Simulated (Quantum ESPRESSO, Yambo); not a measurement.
Planning a run of Yambo 5.3.0 on PbO2 (1T monolayer). The input:

```
HF_and_locXC
gw0
dyson
cohsex
em1s
rim_cut
rim_w
RandQpts= 3000000
RandGvec= 100 RL
CUTGeo= "slab z"
RandGvecW= 9 RL
EXXRLvcs= 76 Ry
VXCRLvcs= 304 Ry
Chimod= "HARTREE"
% BndsRnXs
 1 | 144 |
%
NGsBlkXs= 10.5 Ry
% LongDrXs
 1 | 1 | 0 |
%
% GbndRnge
 1 | 144 |
%
DysSolver= "n"
ExtendOut
% QPkrange
 11 | 11 | 16 | 19 |
 1 | 1 | 16 | 19 |
%
```

```sh
OMP_NUM_THREADS=1 mpirun -n 4 yambo -F gw4.in -J gw4 -C gw4 > gw4.log
```

The stored states that it reads are on a 9×9×1 mesh. The cell holds 3 atoms: 1 Pb and 2 O. Cell: a = 3.421 Å, b = 3.421 Å, c = 14.000 Å, α = 90.0°, β = 90.0°, γ = 120.0°. Vacuum lies along c.

**Question.** How long will it take on 4 MPI ranks of Arm Neoverse V2, shared host, and how much memory?

It took 8.3 min; on shared hardware allow 4.1 min to 17 min. Peak host memory was 3.0 GiB.

The screening grows as filled bands × empty bands × pairs of k points, times the square of the screening basis for the matrix.

[Paths, hosts, dates, memory and timing lines, banners, echoed tables and standing remarks are left out of the program output.]

[Logs are printed without paths, hosts, clocks, repeated set-up lines and the standing remarks that a program may print on its own settings, such as how far it seeks lower states.]

[Runs of the session that timed out or met a known fault of the program may be left out.]

[Hosts, paths, dates, database ids (printed as entryN), source tags and the programs' standing remarks are cut or masked in the printed files.]

[This study's Quantum ESPRESSO runs used version 7.5.]
